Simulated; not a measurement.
# A defect in a wire: SiC wire along [110], 4 atoms a period, H-terminated, Mn in place of one edge or surface Si

What does the defect do to the conductance?

Main program and level: unnamed code; DFT PBE, plane waves, PAW; relaxation of a wire's period, in the first sound run; inputs show where later runs differ.

This is a report of a sequence of runs, with most program output left out.

### 1. The structure

The cell holds 10 atoms: 6 H, 2 Si and 2 C. Cell: a = 11.580 Å, b = 10.749 Å, c = 3.097 Å, α = 90.0°, β = 90.0°, γ = 90.0°. Vacuum lies along a and b. The structure's axis is c.

### 2. Relaxation of atoms and period

Band widths follow the bond lengths, so the wire is relaxed first. The atoms and the third cell vector are free; the box across stays fixed as vacuum. A Fermi-Dirac smearing is set since the result may be a metal. The pressure printed is a third of the stress's trace over the whole box, vacuum included; only the stress along the axis is relaxed.

File input.yaml:

```yaml
crystal:
  lattice:
    - [11.58, 0.0, 0.0]
    - [0.0, 10.749, 0.0]
    - [0.0, 0.0, 3.0971277016]
  atoms:
    - { symbol: H, position: [0.293609672, 0.539631589, 0.0] }
    - { symbol: Si, position: [0.36690025, 0.427970041, 0.0] }
    - { symbol: C, position: [0.650579007, 0.572035894, 0.0] }
    - { symbol: H, position: [0.706419447, 0.657111359, 0.0] }
    - { symbol: H, position: [0.706419447, 0.486960429, 0.0] }
    - { symbol: C, position: [0.461459836, 0.427970041, 0.5] }
    - { symbol: H, position: [0.482728843, 0.683697442, 0.5] }
    - { symbol: H, position: [0.517300276, 0.342894577, 0.5] }
    - { symbol: Si, position: [0.556019421, 0.572035894, 0.5] }
    - { symbol: H, position: [0.293609672, 0.316308494, 0.0] }
kpoints:
  mp_grid: { grid: [1, 1, 26] }
scf:
  occupations: { method: fermi_dirac, width: 0.05 }
hamiltonian:
  xc: pbe
relax:
  cell: { fix: [a, b, alpha, beta, gamma] }
  max_steps: 60
```

Command:

```bash
> dft run input.yaml --threads 4 --pin off --max-ram 16384MiB --backend cpu --events-out ev --progress --plain --runs-dir out
```

Run time: 17 s. Hardware: 4 threads of Arm Neoverse V1, shared host; peak memory 0.6 GiB.

Relaxation path:

| step | energy less that of the first step (eV) | largest force component (eV/Å) | pressure (GPa) | volume (Å³) |
| --- | --- | --- | --- | --- |
| 1 | 0.0000 | 1.1462 | -0.01 | 385.51 |
| 2 | -0.0792 | 0.1736 | -0.06 | 392.80 |
| 3 | -0.0882 | 0.0414 | -0.06 | 391.50 |
| 4 | -0.0901 | 0.1055 | 0.01 | 390.37 |
| 5 | -0.0908 | 0.0221 | 0.01 | 390.65 |
| 6 | -0.0909 | 0.0095 | -0.01 | 390.65 |
| 7* | -0.0933 | 0.0096 | 0.00 | 390.65 |

Relaxation steps marked * repeat the geometry before them on a plane-wave basis chosen anew for their cell, so energy and pressure can jump there.

Forces are held to the 2 operations that the run works with; a distortion that breaks them can't arise in this run.

| cell as run | before | after | change |
| --- | --- | --- | --- |
| c (Å) | 3.097 | 3.138 | +1.3 % |

The atoms that moved most (Å, along periodic axes as changes of fractional coordinates times the final cell, across vacuum about the mean position):

| atom | dx | dy | dz | length |
| --- | --- | --- | --- | --- |
| H8 | -0.062 | 0.057 | 0.000 | 0.084 |
| H1 | -0.075 | -0.028 | 0.000 | 0.080 |
| H7 | 0.068 | 0.036 | 0.000 | 0.077 |
| C6 | -0.035 | 0.059 | 0.000 | 0.069 |
| H4 | 0.016 | -0.053 | 0.000 | 0.056 |
| Si9 | 0.052 | -0.012 | 0.000 | 0.053 |
| H10 | 0.023 | -0.045 | 0.000 | 0.051 |
| C3 | 0.000 | -0.019 | 0.000 | 0.019 |

This step gave:

- cell length along the wire: 3.138 Å

The cell's length comes to 3.138 Å with spin left out.

### 3. Bands of the perfect wire

This step: DFT PBE, plane waves, PAW; channels and complex bands of a perfect wire.

At the relaxed period the Bloch states of the perfect wire are found at each energy: those that move forward count the open channels, and those that decay describe how a disturbance dies away inside the wire itself. An energy step of 0.035 eV is under the 0.039 eV that the program asks for its thermal average at 300 K.

File input.yaml:

```yaml
crystal:
  lattice:
    - [11.58, 0.0, 0.0]
    - [0.0, 10.749, 0.0]
    - [0.0, 0.0, 3.1384471262]
  atoms:
    - { symbol: H, position: [0.287120246, 0.53706541, 0.0] }
    - { symbol: Si, position: [0.367589594, 0.428076052, 0.0] }
    - { symbol: C, position: [0.65061819, 0.570227072, 0.0] }
    - { symbol: H, position: [0.707816418, 0.652152796, 0.0] }
    - { symbol: H, position: [0.706842532, 0.487419408, 0.0] }
    - { symbol: C, position: [0.458408212, 0.433441899, 0.5] }
    - { symbol: H, position: [0.488619038, 0.687049105, 0.5] }
    - { symbol: H, position: [0.511971577, 0.348164295, 0.5] }
    - { symbol: Si, position: [0.560481325, 0.570918001, 0.5] }
    - { symbol: H, position: [0.295578739, 0.312101722, 0.0] }
kpoints:
  mp_grid: { grid: [1, 1, 26] }
scf:
  occupations: { method: fermi_dirac, width: 0.05 }
hamiltonian:
  xc: pbe
output:
  transmission:
    e_range: [-1.26, 1.26]
    de: 0.035
    kmesh: [1, 1]
    reduced_basis: true
    leads: [[0, 0]]
basis:
  ecutwfc: "350 eV"
```

The job ended after 3.7 min (4 threads; peak memory 1.1 GiB; 13 min of CPU time).

Numbers from this step:

- channels at the energy nearest the Fermi level, one spin: 0
- slowest decay in the lead at the energy nearest the Fermi level: 0.2779 Å⁻¹
- band gap: 4.616 eV

The open channels of the lead, one spin stays at 0 for energy from -1.26 to 1.26 eV.

The slowest values at each energy, most degenerate partners merged, listed up to 1.5 1/Å. Table of Im kz of the slowest decaying states by energy, zero at the Fermi level:

| energy (eV) | decay 1 (Å⁻¹) | decay 2 (Å⁻¹) | decay 3 (Å⁻¹) | decay 4 (Å⁻¹) |
| --- | --- | --- | --- | --- |
| -1.190 | 0.239 | 0.272 | 0.629 | 0.656 |
| -1.015 | 0.251 | 0.275 | 0.629 | 0.653 |
| -0.805 | 0.263 | 0.279 | 0.628 | 0.649 |
| -0.595 | 0.272 | 0.280 | 0.625 | 0.643 |
| -0.385 | 0.279 | 0.282 | 0.621 | 0.636 |
| -0.210 | 0.280 | 0.285 | 0.617 | 0.629 |
| 0.000 | 0.278 | 0.290 | 0.610 | 0.621 |
| 0.210 | 0.275 | 0.293 | 0.602 | 0.611 |
| 0.385 | 0.271 | 0.294 | 0.594 | 0.602 |
| 0.595 | 0.265 | 0.295 | 0.584 | 0.590 |
| 0.805 | 0.257 | 0.294 | 0.572 | 0.576 |
| 1.015 | 0.247 | 0.292 | 0.559 | 0.561 |
| 1.190 | 0.237 | 0.289 | 0.547 | 0.548 |

By hand: a barrier of this wire, of length L, would pass T ∝ exp(−2κL) at this energy; with κ = 0.278 Å⁻¹ one decade takes ln 10 / (2κ) = 4.14 Å.

At the computed energy nearest the Fermi level there are 0 channels a spin; the gap is 4.62 eV.

### 4. Relaxation of the scattering region

This step: DFT PBE, plane waves, PAW; relaxation of a junction in a wire, ends held.

System of this step: SiC wire along [110], 4 atoms a period, H-terminated, Mn in place of one edge or surface Si. The cell holds 90 atoms: 54 H, 17 Si, 18 C and 1 Mn. Cell: a = 11.580 Å, b = 10.749 Å, c = 28.246 Å, α = 90.0°, β = 90.0°, γ = 90.0°. Regions: held atoms, 60 atoms (36 H, 12 Si and 12 C); free atoms, 30 atoms (18 H, 5 Si, 6 C and 1 Mn). Vacuum lies along a and b. The structure's axis is c.

30 atoms at the defect are free to relax, while 60 stay where the perfect wire has them, so that the ends still repeat as a lead. The cutoff is set under the files' recommended one to save time.

File input.yaml:

```yaml
crystal:
  lattice:
    - [11.58, 0.0, 0.0]
    - [0.0, 10.749, 0.0]
    - [0.0, 0.0, 28.246024136]
  atoms:
    - { symbol: H, position: [0.287120246, 0.53706541, 0.0] }
    - { symbol: Si, position: [0.367589594, 0.428076052, 0.0] }
    - { symbol: C, position: [0.65061819, 0.570227072, 0.0] }
    - { symbol: H, position: [0.707816418, 0.652152796, 0.0] }
    - { symbol: H, position: [0.706842532, 0.487419408, 0.0] }
    - { symbol: C, position: [0.458408212, 0.433441899, 0.055555556] }
    - { symbol: H, position: [0.488619038, 0.687049105, 0.055555556] }
    - { symbol: H, position: [0.511971577, 0.348164295, 0.055555556] }
[... 78 atom lines left out ...]
    - { symbol: H, position: [0.488619038, 0.687049105, 0.944444444] }
    - { symbol: H, position: [0.511971577, 0.348164295, 0.944444444] }
    - { symbol: Si, position: [0.560481325, 0.570918001, 0.944444444] }
    - { symbol: H, position: [0.295578739, 0.312101722, 0.888888889] }
magnetization:
  spin_polarized: true
kpoints:
  mp_grid: { grid: [1, 1, 1] }
scf:
  occupations: { method: fermi_dirac, width: 0.1 }
hamiltonian:
  xc: pbe
relax:
  constraints:
    - { sites: [0, 1, 2, 3, 4, 5, 6, 7, 8, 9, 10, 11, 12, 13, 14, 15, 16, 17, 18, 19, 20, 21, 22, 23, 24, 25, 26, 27, 28, 29, 60, 61, 62, 63, 64, 65, 66, 67, 68, 69, 70, 71, 72, 73, 74, 75, 76, 77, 78, 79, 80, 81, 82, 83, 84, 85, 86, 87, 88, 89] }
  f_tol: 0.06
  max_steps: 35
basis:
  ecutwfc: "350 eV"
```

Wall time 9.8 min (4 threads); peak memory 3.4 GiB.

The steps of the relaxation (22 of 24):

| step | energy less that of the first step (eV) | largest force component (eV/Å) |
| --- | --- | --- |
| 1 | 0.0000 | 0.8581 |
| 2 | -0.0657 | 0.3648 |
| 3 | -0.0804 | 0.0861 |
| 4 | -0.0976 | 0.7909 |
| 5 | -0.1647 | 0.4497 |
| 6 | -0.1908 | 0.2456 |
| 8 | -0.2074 | 0.1499 |
| 9 | -0.2164 | 0.1859 |
| 10 | -0.2358 | 0.3242 |
| 11 | -0.2829 | 0.6029 |
| 12 | -0.3643 | 0.6399 |
| 13 | -0.4541 | 0.2446 |
| 14 | -0.5179 | 0.1560 |
| 15 | -0.6004 | 0.2706 |
| 16 | -0.6585 | 0.6115 |
| 17 | -0.6774 | 0.1538 |
| 19 | -0.6907 | 0.0743 |
| 20 | -0.6787 | 0.3371 |
| 21 | -0.6940 | 0.0283 |
| 22 | -0.6961 | 0.0400 |
| 23 | -0.6995 | 0.0349 |
| 24 | -0.7039 | 0.0482 |

Relaxation step 20 was tried and not accepted.

The atoms that moved most (Å):

| atom | dx | dy | dz | length |
| --- | --- | --- | --- | --- |
| H41 | -0.829 | -0.980 | -0.549 | 1.396 |
| H50 | -0.716 | 0.544 | -0.601 | 1.082 |
| Mn42 | -0.165 | 0.028 | 0.021 | 0.168 |
| H38 | -0.059 | -0.034 | 0.087 | 0.111 |
| H48 | 0.015 | -0.072 | -0.055 | 0.092 |
| H44 | 0.050 | -0.071 | -0.007 | 0.087 |
| H45 | 0.015 | -0.075 | -0.017 | 0.078 |
| C46 | 0.051 | -0.046 | -0.003 | 0.069 |

This step gave:

* energy at zero smearing: -20088.0491 eV
* total moment: 3.077 μB
* absolute moment: 3.660 μB

Site moment by element, in μB:

| element | atoms | mean | spread (r.m.s.) | least | largest |
| --- | --- | --- | --- | --- | --- |
| H | 54 | 0.00 | 0.00 | -0.01 | 0.01 |
| Si | 17 | 0.00 | 0.00 | 0.00 | 0.00 |
| C | 18 | 0.00 | 0.01 | -0.02 | 0.00 |
| Mn | 1 | 2.30 | 0.00 | 2.30 | 2.30 |

The atoms farthest from the mean of their element:

| atom | x, y, z (Å) | site moment (μB) |
| --- | --- | --- |
| C36 | 5.29, 4.65, 10.98 | -0.02 |
| C46 | 5.36, 4.61, 14.12 | -0.02 |
| H50 | 2.71, 3.90, 11.95 | -0.01 |
| H41 | 2.50, 4.79, 12.01 | -0.01 |
| H38 | 5.87, 3.71, 11.07 | 0.01 |
| H48 | 5.94, 3.67, 14.07 | 0.00 |
| C53 | 7.56, 6.13, 15.70 | 0.00 |
| C83 | 7.53, 6.13, 25.11 | 0.00 |

The largest force component on a free atom ends at 0.048 eV/Å, under the limit of 0.06. Mn ends nearest to H at 1.68 Å, H at 1.70 Å, C at 2.00 Å and C at 2.00 Å; its sphere holds +2.30 μB.

[end of part 1 of 2]

[Logs are printed without paths, hosts, clocks, repeated set-up lines and the standing remarks that a program may print on its own settings, such as how far it seeks lower states.]

[Hosts, paths, dates, database ids (printed as entryN), source tags and the programs' standing remarks are cut or masked in the printed files.]
